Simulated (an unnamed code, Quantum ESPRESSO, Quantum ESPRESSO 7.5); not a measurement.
# Band edges of tetragonal SnO, 1 layer under strain

How do the band edges of tetragonal SnO, 1 layer move against the vacuum when the sheet is stretched?

Calculated with Quantum ESPRESSO 7.5; plane-wave DFT, PBE, GBRV ultrasoft pseudopotentials (geometry by the unnamed code with PAW datasets; geometry under PBE).

Most raw output is cut from this account.

## (1) The structure

The cell holds 4 atoms: 2 Sn and 2 O. Cell: a = 3.850 Å, b = 3.850 Å, c = 16.414 Å, α = 90.0°, β = 90.0°, γ = 90.0°. It derives from SnO. Vacuum lies along c.

## (2) Relaxation with the unnamed code

The geometry comes first, from a plane-wave PAW code, so that the later runs on this slab share one structure.

input.yaml

```yaml
crystal:
  lattice:
    - [3.85, 0.0, 0.0]
    - [0.0, 3.85, 0.0]
    - [0.0, 0.0, 16.4142135624]
  atoms:
    - { symbol: Sn, position: [0.5, 0.0, 0.4569210685] }
    - { symbol: O, position: [0.0, 0.0, 0.5] }
    - { symbol: O, position: [0.5, 0.5, 0.5] }
    - { symbol: Sn, position: [0.0, 0.5, 0.5430789315] }
kpoints:
  mp_grid: { grid: [8, 8, 1] }
hamiltonian:
  xc: pbe
scf:
  occupations: { method: fermi_dirac, width: 0.05 }
  convergence: { dr2_threshold: 1.0e-08 }
efield:
  axis: 3
  dipole_correction: true
  ramp_position: 0.97
  ramp_width: 0.04
relax:
  f_tol: 0.01
  cell: { fix: [c, alpha, beta] }
output:
  write_potential: true
  write_density: true
  volumetric_format: npy
```

Run with:

```console
$ dft run input.yaml --threads 2 --pin off --max-ram 4096MiB --backend cpu --events-out ev --progress --plain --runs-dir out
```

Wall time 24 s (2 threads of Arm Neoverse V2, shared host); peak memory 0.45 GiB.

The steps of the relaxation:

| step | energy less that of the first step (eV) | largest force component (eV/Å) | pressure (GPa) | volume (Å³) |
| --- | --- | --- | --- | --- |
| 1 | 0.0000 | 7.6246 | 11.86 | 243.30 |
| 2 | -2.6953 | 4.2695 | 5.03 | 249.49 |
| 3 | -3.7329 | 1.1414 | 0.98 | 247.68 |
| 4 | -3.8045 | 0.4769 | -0.50 | 243.44 |
| 5 | -3.8167 | 0.0043 | -0.07 | 244.32 |
| 6 | -3.8173 | 0.0027 | -0.04 | 243.91 |
| 7 | -3.8178 | 0.0001 | 0.00 | 243.37 |
| 8* | -3.8179 | 0.0001 | 0.00 | 243.37 |

Relaxation steps marked * repeat the geometry before them on a plane-wave basis chosen anew for their cell, so energy and pressure can jump there.

Forces are held to the 8 operations that the run works with; a distortion that breaks them can't arise in this run.

| cell as run | before | after | change |
| --- | --- | --- | --- |
| a (Å) | 3.850 | 3.851 | +0.0 % |
| b (Å) | 3.850 | 3.851 | +0.0 % |

The atoms that moved most (Å, along periodic axes as changes of fractional coordinates times the final cell, across vacuum about the mean position):

| atom | dx | dy | dz | length |
| --- | --- | --- | --- | --- |
| Sn4 | 0.000 | 0.000 | 0.467 | 0.467 |
| Sn1 | 0.000 | 0.000 | -0.467 | 0.467 |

The relaxed structure:

```xyz
4
Lattice="3.8506 0.0000 0.0000 0.0000 3.8506 0.0000 0.0000 0.0000 16.4142" Properties=species:S:1:pos:R:3
Sn    1.9253    0.0000    7.0326
O     0.0000    0.0000    8.2071
O     1.9253    1.9253    8.2071
Sn    0.0000    1.9253    9.3816
```

Numbers from this step:

- free energy: -13183.2671 eV
- Fermi energy: 0.2708 eV
- gap by band count: 3.030 eV
- symmetry operations: 8
- dipole along the normal: 5.62e-6 e·Å
- vacuum level at the upper face over a Fermi level inside the gap: 3.818 eV
- vacuum level at the lower face over a Fermi level inside the gap: 3.818 eV

## (3) Running the series

Under ESM bc1 levels count from the vacuum, or from the mean of the two vacuum levels where the sheet has a dipole, so band edges at unlike strains can be compared.

Level of this step: plane-wave DFT, PBE, GBRV ultrasoft pseudopotentials (Quantum ESPRESSO 7.5).

run.py

```python
import json
import numpy as np
from ase import Atoms
from ase.calculators.espresso import Espresso, EspressoProfile

profile = EspressoProfile(command='mpirun -n 2 pw.x -nk 2', pseudo_dir='../pseudo')
pseudopotentials = {'O': 'o_pbe_v1.2.uspp.F.UPF', 'Sn': 'sn_pbe_v1.4.uspp.F.UPF'}
system = {'ecutwfc': 40, 'ecutrho': 200, 'occupations': 'smearing', 'smearing': 'fd', 'degauss': 0.002}


def calculator(name, kpts, **extra):
    data = dict(control=dict(tprnfor=True, verbosity='high', disk_io='none'),
                system=system | extra,
                electrons=dict(conv_thr=1e-09, mixing_beta=0.4, mixing_mode='plain',
                               electron_maxstep=100))
    return Espresso(profile=profile, directory=name, pseudopotentials=pseudopotentials, kpts=kpts, input_data=data)


def centre(atoms):
    z = atoms.positions[:, 2]
    atoms.positions[:, 2] -= (z.max() + z.min()) / 2  # ESM wants the slab about z = 0
    return atoms

sheet = Atoms(
    ['Sn', 'O', 'O', 'Sn'],
    scaled_positions=[
        [0.5000000000, 0.0000000000, 0.4284446900],
        [0.0000000000, 0.0000000000, 0.4999999062],
        [0.5000000000, 0.5000000000, 0.4999999062],
        [0.0000000000, 0.5000000000, 0.5715554975]],
    cell=[
        [3.850588282670, 0.000000000000, 0.000000000000],
        [0.000000000000, 3.850588282670, 0.000000000000],
        [0.000000000000, 0.000000000000, 16.414213562400]],
    pbc=True)

rows = []
for strain in [-0.03, -0.015, 0.0, 0.015, 0.03]:
    atoms = sheet.copy()
    atoms.set_cell(sheet.cell.array * [[1 + strain], [1 + strain], [1]], scale_atoms=True)
    atoms = centre(atoms)
    atoms.calc = calculator(f's{strain:+.3f}', (12, 12, 1), assume_isolated='esm', esm_bc='bc1', nbnd=24)
    energy = atoms.get_potential_energy()
    levels = np.array([atoms.calc.get_eigenvalues(kpt=i) for i in range(len(atoms.calc.get_ibz_k_points()))])
    top, bottom = levels[:, 19].max(), levels[:, 20].min()
    direct = (levels[:, 20] - levels[:, 19]).min()
    rows.append([strain, energy, top, bottom, direct])
    print(f'strain {strain:+.3f}: E = {energy:.5f} eV, valence top {top:.3f}, conduction bottom {bottom:.3f}, '
          f'gap {bottom - top:.3f}, least direct gap {direct:.3f} eV')

x, energy, top, bottom, direct = np.array(rows).T
area = np.linalg.norm(np.cross(*sheet.cell[:2]))
stiffness = np.polyfit(x, energy, 2)[0] / area * 16.0218  # C11 + C12, heights clamped
print(f'valence and conduction edges move by {np.polyfit(x, top, 1)[0]:.2f} and {np.polyfit(x, bottom, 1)[0]:.2f} eV per unit biaxial strain')
print(f'C11 + C12 with clamped heights: {stiffness:.1f} N/m')
json.dump(dict(rows=rows, stiffness=stiffness), open('result.json', 'w'))
```

Run with:

```console
$ OMP_NUM_THREADS=1 python run.py
```

This step gave:

* biaxial stiffness: 102.6 N/m

Band edge from the vacuum level against biaxial strain:

| biaxial strain (%) | valence top (eV) | conduction bottom (eV) |
| --- | --- | --- |
| -3.00 | -5.53 | -2.41 |
| -1.50 | -5.45 | -2.37 |
| 0.00 | -5.36 | -2.35 |
| 1.50 | -5.27 | -2.41 |
| 3.00 | -5.17 | -2.46 |

Gap against biaxial strain:

| biaxial strain (%) | on the mesh (eV) | least direct (eV) |
| --- | --- | --- |
| -3.00 | 3.12 | 3.31 |
| -1.50 | 3.08 | 3.23 |
| 0.00 | 3.01 | 3.04 |
| 1.50 | 2.86 | 2.87 |
| 3.00 | 2.71 | 2.72 |

Energy over the lowest against biaxial strain:

| biaxial strain (%) | energy over the lowest (meV) |
| --- | --- |
| -3.00 | 95.8 |
| -1.50 | 23.9 |
| 0.00 | 0 |
| 1.50 | 18.6 |
| 3.00 | 75.1 |

## (4) Running the series: vdW-DF-cx, GBRV ultrasoft

Level of this step: plane-wave DFT, vdW-DF-cx, GBRV ultrasoft pseudopotentials made under PBE (Quantum ESPRESSO 7.5). input_dft overrides the functional of the files.

run.py is the input of step 3 with these lines changed:

```diff
@@ -7,3 +7,3 @@
 pseudopotentials = {'O': 'o_pbe_v1.2.uspp.F.UPF', 'Sn': 'sn_pbe_v1.4.uspp.F.UPF'}
-system = {'ecutwfc': 40, 'ecutrho': 200, 'occupations': 'smearing', 'smearing': 'fd', 'degauss': 0.002}
+system = {'ecutwfc': 40, 'ecutrho': 200, 'input_dft': 'vdw-df-cx', 'occupations': 'smearing', 'smearing': 'fd', 'degauss': 0.002}
```

Run with:

```console
$ OMP_NUM_THREADS=1 python run.py
```

Read from the output:

- biaxial stiffness: 98.61 N/m

The band edge from the vacuum level by biaxial strain:

| biaxial strain (%) | valence top (eV) | conduction bottom (eV) |
| --- | --- | --- |
| -3.00 | -5.64 | -2.52 |
| -1.50 | -5.55 | -2.47 |
| 0.00 | -5.46 | -2.52 |
| 1.50 | -5.37 | -2.58 |
| 3.00 | -5.28 | -2.63 |

Table of gap by biaxial strain:

| biaxial strain (%) | on the mesh (eV) | least direct (eV) |
| --- | --- | --- |
| -3.00 | 3.13 | 3.34 |
| -1.50 | 3.09 | 3.15 |
| 0.00 | 2.94 | 2.97 |
| 1.50 | 2.79 | 2.80 |
| 3.00 | 2.65 | 2.66 |

The energy over the lowest by biaxial strain:

| biaxial strain (%) | energy over the lowest (meV) |
| --- | --- |
| -3.00 | 28.3 |
| -1.50 | 0 |
| 0.00 | 17.8 |
| 1.50 | 76.4 |
| 3.00 | 171 |

## (5) The arithmetic

Under equal strain ε in the plane, E = A (C11 + C12) ε². From the points at ±1.5 %: d²E/dε² = (23.93 + 18.62 − 2 × 0.00) meV / 0.015² = 189 eV, and 189/(2 × 14.827 Å²) × 16.02 = 102 N/m.

## (6) Outcome

| Property | Result |
| --- | --- |
| C11 + C12, heights clamped, PBE, GBRV ultrasoft | 103 N/m |
| gap on the mesh at zero strain, PBE, GBRV ultrasoft | 3.01 eV |
| valence top below the vacuum at zero strain, PBE, GBRV ultrasoft | 5.36 eV |
| shift of the valence top per unit biaxial strain, PBE, GBRV ultrasoft | 6.0 eV |
| C11 + C12, heights clamped, vdW-DF-cx, GBRV ultrasoft (made under PBE) | 99 N/m |
| gap on the mesh at zero strain, vdW-DF-cx, GBRV ultrasoft (made under PBE) | 2.94 eV |
| valence top below the vacuum at zero strain, vdW-DF-cx, GBRV ultrasoft (made under PBE) | 5.46 eV |
| shift of the valence top per unit biaxial strain, vdW-DF-cx, GBRV ultrasoft (made under PBE) | 6.0 eV |

In words: The sheet's biaxial stiffness comes to 103 N/m and its gap at zero strain to 3.01 eV (PBE, GBRV ultrasoft). From −3 % to +3 % the gap on the mesh goes from 3.12 to 2.71 eV; it is indirect at every strain. The conduction bottom bends along the series, so the script's straight-line slope describes it poorly. Heights are clamped under strain, which makes a sheet with several atomic planes too stiff. Zero strain is the PBE cell; under vdW-DF-cx the energy is lowest near -1.3 %, so its stiffness is taken away from its own minimum. In a sheet with a wide gap the lowest empty state can be a nearly free one in the vacuum, which hardly feels the strain. Semilocal gaps are too small. Spin-orbit coupling is left out; depending on the atoms that carry the levels of interest, it can split and shift them by tens to hundreds of meV.

[Logs are printed without paths, hosts, clocks, repeated set-up lines and the standing remarks that a program may print on its own settings, such as how far it seeks lower states.]

[Hosts, paths, dates, database ids (printed as entryN), source tags and the programs' standing remarks are cut or masked in the printed files.]

[Maps of the electrostatic potential energy from the unnamed code leave out the sawtooth potential of an applied field or a dipole correction, so their vacuum need not be flat; planar profiles and work functions include it.]
